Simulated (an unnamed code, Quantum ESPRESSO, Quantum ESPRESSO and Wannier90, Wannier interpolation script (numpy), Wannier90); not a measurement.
# Berry curvature and Hall response of free-standing square Ti monolayer, spacing 2.904 A

Wanted: a Wannier model of free-standing square Ti monolayer, spacing 2.904 A with spin–orbit coupling, checked against the run, and its Hall response.

Main program and level: Quantum ESPRESSO and Wannier90; PBEsol, plane waves, spinors with spin–orbit coupling; Wannier interpolation.

## 1. Starting point

The cell holds 1 atom: 1 Ti. Its edges and angles: a = 2.904 Å, b = 2.904 Å, c = 14.000 Å, α = 90.0°, β = 90.0°, γ = 90.0°. model lattice. Vacuum lies along c.

 

## 2. SCF on spinors

Without spin–orbit coupling the anomalous Hall conductivity of a collinear magnet vanishes, so the run uses two-component states. It also sets the energy scale for the windows of the Wannier step. With the coupling on, the direction of the moments lowers the symmetry and decides which components may be finite.

Starting order: parallel moments, majority spin along (0.00, 0.00, 1.00).

Contents of scf.in:

```
&control
  calculation = 'scf', prefix = 'w', outdir = './tmp', pseudo_dir = './pseudo'
/
&system
  ibrav = 0, nat = 1, ntyp = 1
  ecutwfc = 71
  occupations = 'smearing', smearing = 'fd', degauss = 0.003675
  nbnd = 29
  noncolin = .true., lspinorb = .true.
  starting_magnetization(1) = 0.125, angle1(1) = 0.0000, angle2(1) = 0.0000
/
&electrons
  conv_thr = 1e-09, mixing_beta = 0.4, mixing_mode = 'plain', electron_maxstep = 100
/
CELL_PARAMETERS angstrom
 2.90400000 0.00000000 0.00000000
 0.00000000 2.90400000 0.00000000
 0.00000000 0.00000000 14.00000000
ATOMIC_SPECIES
 Ti 1.0 Ti.upf
ATOMIC_POSITIONS crystal
 Ti 0.00000000 0.00000000 0.50000000
K_POINTS automatic
 7 7 1 0 0 0
```

The run is started by

```bash
$ OMP_NUM_THREADS=1 mpirun -n 2 pw.x -nk 2 -in scf.in > scf.out
```

The log of the run:

```text
[excerpt: banner, timings and solver notes left out]
Program PWSCF v.7.5 starts
     bravais-lattice index     =            0
     lattice parameter (alat)  =       5.4878  a.u.
     unit-cell volume          =     796.7423 (a.u.)^3
     number of atoms/cell      =            1
     number of atomic types    =            1
     number of electrons       =        12.00
     number of Kohn-Sham states=           29
     kinetic-energy cutoff     =      71.0000  Ry
     charge density cutoff     =     284.0000  Ry
     scf convergence threshold =      1.0E-09
     mixing beta               =       0.4000
     number of iterations used =            8  plain     mixing
     Exchange-correlation= PBESOL
                           (   1   4  10   8   0   0   0)
     Noncollinear calculation with spin-orbit
     celldm(1)=   5.487765  celldm(2)=   0.000000  celldm(3)=   0.000000
     celldm(4)=   0.000000  celldm(5)=   0.000000  celldm(6)=   0.000000
     crystal axes: (cart. coord. in units of alat)
               a(1) = (   1.000000   0.000000   0.000000 )
               a(2) = (   0.000000   1.000000   0.000000 )
               a(3) = (   0.000000   0.000000   4.820937 )
     reciprocal axes: (cart. coord. in units 2 pi/alat)
               b(1) = (  1.000000  0.000000  0.000000 )
               b(2) = (  0.000000  1.000000  0.000000 )
               b(3) = (  0.000000  0.000000  0.207429 )
     PseudoPot. # 1 for Ti read from file:
     ./pseudo/Ti.upf
     Pseudo is Norm-conserving + core correction, Zval = 12.0
     Generated using ONCVPSP code by D. R. Hamann
     atomic species   valence    mass     pseudopotential
     Ti               12.00     1.00000     Ti( 1.00)
     16 Sym. Ops., with inversion, found
   Cartesian axes
     site n.     atom                  positions (alat units)
         1        Ti     tau(   1) = (   0.0000000   0.0000000   2.4104683  )
     number of k points=    10  Fermi-Dirac smearing, width (Ry)=  0.0037
                       cart. coord. in units 2pi/alat
        k(    1) = (   0.0000000   0.0000000   0.0000000), wk =   0.0204082
        k(    2) = (   0.0000000   0.1428571   0.0000000), wk =   0.0816327
        k(    3) = (   0.0000000   0.2857143   0.0000000), wk =   0.0816327
        k(    4) = (   0.0000000   0.4285714   0.0000000), wk =   0.0816327
        k(    5) = (   0.1428571   0.1428571   0.0000000), wk =   0.0816327
        k(    6) = (   0.1428571   0.2857143   0.0000000), wk =   0.1632653
        k(    7) = (   0.1428571   0.4285714   0.0000000), wk =   0.1632653
        k(    8) = (   0.2857143   0.2857143   0.0000000), wk =   0.0816327
[... cut ...]
          k = 0.1429 0.4286 0.0000 (  8054 PWs)   bands (ev):
   -58.8488 -57.4024 -35.5092 -35.4711 -34.8997 -33.9598 -33.7812 -33.4864
    -2.5438  -2.3955  -1.6203  -1.2589  -0.9695  -0.7922  -0.5268  -0.4372
     0.3809   0.4863   1.1697   1.5083   3.0219   3.6357   4.2764   5.0151
     5.5999   5.9474   6.0649   6.8765   7.0898
          k = 0.2857 0.2857 0.0000 (  8034 PWs)   bands (ev):
   -58.8456 -57.3992 -35.5067 -35.4437 -34.9496 -33.9215 -33.7799 -33.5478
    -2.8293  -1.9348  -1.8578  -1.2290  -1.1179  -1.0050  -0.3446  -0.2678
     0.4351   0.4668   0.5590   0.8296   2.7415   3.9418   4.9069   5.3377
     6.2799   6.4729   6.7094   6.8380   6.8942
          k = 0.2857 0.4286 0.0000 (  8056 PWs)   bands (ev):
   -58.8318 -57.3854 -35.5000 -35.4967 -34.9942 -33.9798 -33.7698 -33.5890
    -2.5487  -2.0908  -1.7000  -1.2943  -0.8467  -0.7046  -0.4501   0.3942
     0.6568   0.8340   1.1818   2.4471   4.1144   4.3089   5.5035   5.5075
     6.6429   6.8573   7.1062   7.8900   8.1582
          k = 0.4286 0.4286 0.0000 (  8034 PWs)   bands (ev):
   -58.8182 -57.3718 -35.5389 -35.4870 -35.0530 -34.0149 -33.7600 -33.6499
    -2.9617  -2.1501  -1.8488  -1.7467  -0.5119  -0.1727  -0.0570   0.7458
     0.9574   2.2870   2.4413   3.5886   4.0074   5.4287   5.9860   7.1413
     7.6999   7.7119   8.1454   8.7518   8.7572
     the Fermi energy is    -1.2958 ev
!    total energy              =    -118.39664974 Ry
     estimated scf accuracy    <          5.1E-10 Ry
     smearing contrib. (-TS)   =      -0.00180179 Ry
     internal energy E=F+TS    =    -118.39484795 Ry
     The total energy is F=E-TS. E is the sum of the following terms:
     one-electron contribution =    -257.50354534 Ry
     hartree contribution      =     126.10364471 Ry
     xc contribution           =     -17.12414923 Ry
     ewald contribution        =      30.12920192 Ry
     total magnetization       =     0.00    -0.00     2.22 Bohr mag/cell
     absolute magnetization    =     2.22 Bohr mag/cell
     convergence has been achieved in  15 iterations
     XML data file, charge density, pseudopotentials, collected wavefunctions
     Called by init_run:
     Called by electrons:
     Called by c_bands:
     Called by *egterg:
     Called by h_psi:
                                        0.00s GPU  (     316 calls)
     General routines
     Parallel routines
=------------------------------------------------------------------------------=
   JOB DONE.
=------------------------------------------------------------------------------=
=------------------------------------------------------------------------------=
   JOB DONE.
=------------------------------------------------------------------------------=
```

The job ended after 52 s (2 MPI ranks of Intel Xeon at 2.70GHz, shared host; 1.7 min of CPU time).

Read from the output:

| Property | Result |
| --- | --- |
| Fermi energy | -1.296 eV |
| magnetization | 0, 0, 2.22 μB |
| absolute magnetization | 2.22 μB |

Spin moment in the sphere by atom:

| atom | x (μB) | y (μB) | z (μB) | size |
| --- | --- | --- | --- | --- |
| Ti1 | 0.00 | 0.00 | 1.54 | 1.54 |

The run ends ferromagnetic, in the typed pattern.

## 3. States along a path

A path that lies mostly off the mesh serves as the test of the interpolation.

Contents of bands.in:

```
&control
  calculation = 'bands', prefix = 'w', outdir = './tmp', pseudo_dir = './pseudo', verbosity = 'low'
/
&system
  ibrav = 0, nat = 1, ntyp = 1
  ecutwfc = 71
  occupations = 'smearing', smearing = 'fd', degauss = 0.003675
  nbnd = 29
  noncolin = .true., lspinorb = .true.
  starting_magnetization(1) = 0.125, angle1(1) = 0.0000, angle2(1) = 0.0000
/
&electrons
  conv_thr = 1e-09, mixing_beta = 0.4, mixing_mode = 'plain', electron_maxstep = 100, diago_full_acc = .true.
/
CELL_PARAMETERS angstrom
 2.90400000 0.00000000 0.00000000
 0.00000000 2.90400000 0.00000000
 0.00000000 0.00000000 14.00000000
ATOMIC_SPECIES
 Ti 1.0 Ti.upf
ATOMIC_POSITIONS crystal
 Ti 0.00000000 0.00000000 0.50000000
K_POINTS crystal_b
4
 0.00000000 0.00000000 0.00000000 10
 0.00000000 0.50000000 0.00000000 10
 0.50000000 0.50000000 0.00000000 10
 0.00000000 0.00000000 0.00000000 10
```

The run is started by

```bash
$ OMP_NUM_THREADS=1 mpirun -n 2 pw.x -nk 2 -in bands.in > bands.out
```

The log of the run:

```text
[excerpt: banner, timings and solver notes left out]
[banner, memory and clock lines left out]
     bravais-lattice index     =            0
     lattice parameter (alat)  =       5.4878  a.u.
     unit-cell volume          =     796.7423 (a.u.)^3
     number of atoms/cell      =            1
     number of atomic types    =            1
     number of electrons       =        12.00
     number of Kohn-Sham states=           29
     kinetic-energy cutoff     =      71.0000  Ry
     charge density cutoff     =     284.0000  Ry
     Exchange-correlation= PBESOL
[...]
-0.2509  -0.0893   0.8632   1.4534   1.5569   1.8408   2.2608   2.6549
     3.2701   3.7704   3.9151   4.3696   6.7418
          k = 0.0000 0.0000 0.0000 (  8127 PWs)   bands (ev):
   -58.8957 -57.4495 -35.5447 -35.2627 -34.7504 -33.8146 -33.7389 -33.3502
    -5.5183  -4.3999  -2.8440  -1.9994  -1.4635  -1.1330  -0.6444  -0.2694
    -0.2176  -0.1971   0.9295   1.4870   1.5087   1.9089   2.1786   2.5715
     3.1661   3.6570   3.8377   4.2939   6.6386
     XML data file, pseudopotentials, collected wavefunctions
                                        0.00s GPU  (     715 calls)
                                        0.00s GPU  (     715 calls)
```

It took 77 s on 2 MPI ranks.

## 4. States on the Wannier mesh

This interface needs every point of a uniform mesh, without symmetry, and many empty states for the outer window.

Contents of nscf.in:

```
&control
  calculation = 'nscf', prefix = 'w', outdir = './tmp', pseudo_dir = './pseudo', verbosity = 'low'
/
&system
  ibrav = 0, nat = 1, ntyp = 1
  ecutwfc = 71
  occupations = 'smearing', smearing = 'fd', degauss = 0.003675
  nbnd = 89
  noncolin = .true., lspinorb = .true.
  starting_magnetization(1) = 0.125, angle1(1) = 0.0000, angle2(1) = 0.0000
  nosym = .true., noinv = .true.
/
&electrons
  conv_thr = 1e-09, mixing_beta = 0.4, mixing_mode = 'plain', electron_maxstep = 100, diago_full_acc = .true.
/
CELL_PARAMETERS angstrom
 2.90400000 0.00000000 0.00000000
 0.00000000 2.90400000 0.00000000
 0.00000000 0.00000000 14.00000000
ATOMIC_SPECIES
 Ti 1.0 Ti.upf
ATOMIC_POSITIONS crystal
 Ti 0.00000000 0.00000000 0.50000000
K_POINTS crystal
25
 0.0000000000 0.0000000000 0.0000000000 0.04000000
 0.0000000000 0.2000000000 0.0000000000 0.04000000
 0.0000000000 0.4000000000 0.0000000000 0.04000000
 ... (the rest of the uniform mesh)
```

The run is started by

```bash
$ OMP_NUM_THREADS=1 mpirun -n 2 pw.x -nk 2 -in nscf.in > nscf.out
```

The log of the run:

```text
[excerpt: banner, timings and solver notes left out]
[banner, memory and clock lines left out]
     bravais-lattice index     =            0
     lattice parameter (alat)  =       5.4878  a.u.
     unit-cell volume          =     796.7423 (a.u.)^3
     number of atoms/cell      =            1
     number of atomic types    =            1
     number of electrons       =        12.00
     number of Kohn-Sham states=           89
     kinetic-energy cutoff     =      71.0000  Ry
     charge density cutoff     =     284.0000  Ry
[...]
18.2208  18.7010  18.7408  18.9169  19.0088  19.2962  19.3568  19.3998
    19.8176  19.9730  20.4839  20.5216  20.8043  20.9657  21.0295  21.1188
    22.0900  22.1162  23.0308  23.5386  23.7748  23.9924  24.1585  24.2172
    24.3398  24.5976  24.8213  24.8366  24.9073  24.9127  25.3945  25.8140
    25.8308
     the Fermi energy is    -1.4471 ev
     (compare with:    -1.2958 eV, computed in scf)
     XML data file, pseudopotentials, collected wavefunctions
                                        0.00s GPU  (     729 calls)
                                        0.00s GPU  (     729 calls)
```

Run time: 4.2 min. Hardware: 2 MPI ranks; 8.4 min of CPU time.

## 5. Overlaps, projections and spin matrices

Overlaps between neighbouring points give spreads and the position operator; the spin matrices serve the spin current.

Contents of pw2wan.in:

```
&inputpp
  outdir = './tmp', prefix = 'w', seedname = 'w'
  write_mmn = .true., write_amn = .true., write_spn = .true., spn_formatted = .true.
/
```

The run is started by

```bash
$ OMP_NUM_THREADS=1 mpirun -n 2 pw2wannier90.x -in pw2wan.in > pw2wannier90.out
```

The log of the run:

```text
[excerpt: banner, timings and solver notes left out]
[banner, memory and clock lines left out]
     Reading nscf_save data
     ./tmp/w.save/
     IMPORTANT: XC functional enforced from input :
     Exchange-correlation= PBESOL
                           (   1   4  10   8   0   0   0)
     Any further DFT definition will be discarded
     Please, verify this is what you really want
     Reading collected, re-writing distributed wavefunctions
      Spin CASE ( non-collinear )
  Wannier mode is: standalone
  -----------------
  *** Reading nnkp
  -----------------
[...]
0.000000    0.000000    2.410468  1  1  1    1.000000
[... cut ...]
  *** Compute  A projections
  Number of local k points =       25
  AMN calculated
  ---------------
  *** Compute  M
  ---------------
  Number of local k points =       25
  MMN calculated
  ------------------
  *** Compute  Spin
  ------------------
  Number of local k points =       25
  SPIN calculated
  *** Orbital terms are not computed
  *** SHC terms are not computed
  ----------------
  *** Write bands
  ----------------
  *** Plot info is not printed
  *** Parity info is not printed
  ------------
  *** Stop pp
  ------------
     Internal routines:
     Internal routines:
```

Elapsed: 35 s, on 2 MPI ranks; 69 s of CPU time.

## 6. Wannier90

The subspace is chosen for smoothness across the zone with the frozen states kept; with no localisation steps the functions are the projections of the trial orbitals on that subspace.

Contents of w.win:

```
num_wann = 18
num_bands = 81
exclude_bands = 1-8
dis_win_max = 24.44
dis_froz_max = 1.7
dis_num_iter = 100
dis_conv_tol = 1e-7
dis_mix_ratio = 0.8
num_iter = 0
conv_tol = 1e-6
conv_window = 4
num_print_cycles = 50
guiding_centres = true
spinors = true
spn_formatted = true
write_u_matrices = true
begin projections
f=0.000000,0.000000,0.500000:s;p;d
end projections
begin unit_cell_cart
ang
 2.90400000 0.00000000 0.00000000
 0.00000000 2.90400000 0.00000000
 0.00000000 0.00000000 14.00000000
end unit_cell_cart
begin atoms_frac
Ti 0.00000000 0.00000000 0.50000000
end atoms_frac
mp_grid = 5 5 1
begin kpoints
 0.0000000000 0.0000000000 0.0000000000
 0.0000000000 0.2000000000 0.0000000000
 0.0000000000 0.4000000000 0.0000000000
 ... (the rest of the uniform mesh)
end kpoints
```

The run is started by

```bash
$ OMP_NUM_THREADS=1 mpirun -n 2 wannier90.x w > wannier90.out
```

The log of the run:

```text
[excerpt: banners, tables of k-points and intermediate centres left out]
                                    SYSTEM
                                    ------
                              Lattice Vectors (Ang)
                    a_1     2.904000   0.000000   0.000000
                    a_2     0.000000   2.904000   0.000000
                    a_3     0.000000   0.000000  14.000000
                   Unit Cell Volume:     118.06502  (Ang^3)
                        Reciprocal-Space Vectors (Ang^-1)
                    b_1     2.163631   0.000000   0.000000
                    b_2     0.000000   2.163631   0.000000
                    b_3     0.000000   0.000000   0.448799
 *----------------------------------------------------------------------------*
 |   Site       Fractional Coordinate          Cartesian Coordinate (Ang)     |
 +----------------------------------------------------------------------------+
 | ti   1   0.00000   0.00000   0.50000   |    0.00000   0.00000   7.00000    |
 *----------------------------------------------------------------------------*
                                ------------
                                K-POINT GRID
                                ------------
             Grid size =  5 x  5 x  1      Total points =   25
 *---------------------------------- MAIN ------------------------------------*
 |  Number of Wannier Functions               :                18             |
 |  Number of Objective Wannier Functions     :                18             |
 |  Number of input Bloch states              :                81             |
 |  Output verbosity (1=low, 5=high)          :                 1             |
[... cut ...]
 |  Iter     Omega_I(i-1)      Omega_I(i)      Delta (frac.)    Time   |<-- DIS
 +---------------------------------------------------------------------+<-- DIS
[... further iterations ...]
             <<<      Delta < 1.000E-07  over  3 iterations     >>>
             <<< Disentanglement convergence criteria satisfied >>>
        Final Omega_I    20.17771177 (Ang^2)
 +----------------------------------------------------------------------------+
 Writing checkpoint file w.chk... done
 *------------------------------- WANNIERISE ---------------------------------*
[... further iterations ...]
 | Iter  Delta Spread     RMS Gradient      Spread (Ang^2)            |<-- CONV
 +--------------------------------------------------------------------+<-- CONV
 Initial State
      0     0.327E+02     0.0000000000       32.7390382478             <-- CONV
 Final State
  WF centre and spread    1  ( -0.000000, -0.000000,  7.000000 )     2.53394825
  WF centre and spread    2  (  0.000000, -0.000000,  7.000000 )     2.53604864
  WF centre and spread    3  (  0.000000,  0.000000,  7.000000 )     3.62651490
  WF centre and spread    4  ( -0.000000,  0.000000,  7.000000 )     2.97355628
  WF centre and spread    5  ( -0.000000, -0.000000,  7.000000 )     2.75980638
  WF centre and spread    6  ( -0.000000, -0.000000,  7.000000 )     2.89929336
  WF centre and spread    7  ( -0.000000,  0.000000,  7.000000 )     2.75980638
  WF centre and spread    8  (  0.000000,  0.000000,  7.000000 )     2.89929336
  WF centre and spread    9  ( -0.000000, -0.000000,  7.000000 )     0.99970475
  WF centre and spread   10  (  0.000000,  0.000000,  7.000000 )     1.08104920
  WF centre and spread   11  (  0.000000, -0.000000,  7.000000 )     1.01904471
  WF centre and spread   12  ( -0.000000, -0.000000,  7.000000 )     1.12202436
  WF centre and spread   13  ( -0.000000, -0.000000,  7.000000 )     1.01904471
  WF centre and spread   14  (  0.000000,  0.000000,  7.000000 )     1.12202436
  WF centre and spread   15  ( -0.000000,  0.000000,  7.000000 )     0.76690322
  WF centre and spread   16  ( -0.000000, -0.000000,  7.000000 )     0.76725773
  WF centre and spread   17  (  0.000000, -0.000000,  7.000000 )     0.91064824
  WF centre and spread   18  (  0.000000, -0.000000,  7.000000 )     0.94306940
  Sum of centres and spreads ( -0.000000, -0.000000,126.000000 )    32.73903825
         Spreads (Ang^2)       Omega I      =    20.177711771
        ================       Omega D      =     0.000033047
                               Omega OD     =    12.561293430
    Final Spread (Ang^2)       Omega Total  =    32.739038248
 Writing checkpoint file w.chk... done
 *---------------------------------------------------------------------------*
 |                               PLOTTING                                    |
 *---------------------------------------------------------------------------*
 All done: wannier90 exiting
```

Numbers from this step:

```yaml
gauge_invariant_spread: 20.18 Å²
diagonal_spread: 3.30e-5 Å²
off_diagonal_spread: 12.56 Å²
total_spread: 32.74 Å²
```

(Continued in part 2 of 3.)

[Logs and program files are shortened in this print: banners, set-up blocks, solver, clock and traceback lines can be left out without a mark of their own.]

[Logs are printed without paths, hosts, clocks, repeated set-up lines and the standing remarks that a program may print on its own settings, such as how far it seeks lower states.]

[Hosts, paths, dates, database ids (printed as entryN), source tags and the programs' standing remarks are cut or masked in the printed files.]

[Where a cell is said to come from a database of computed structures, the database is the Materials Project.]

[Lattice constants of own cells that a recipe calls measured were typed without a cited source.]
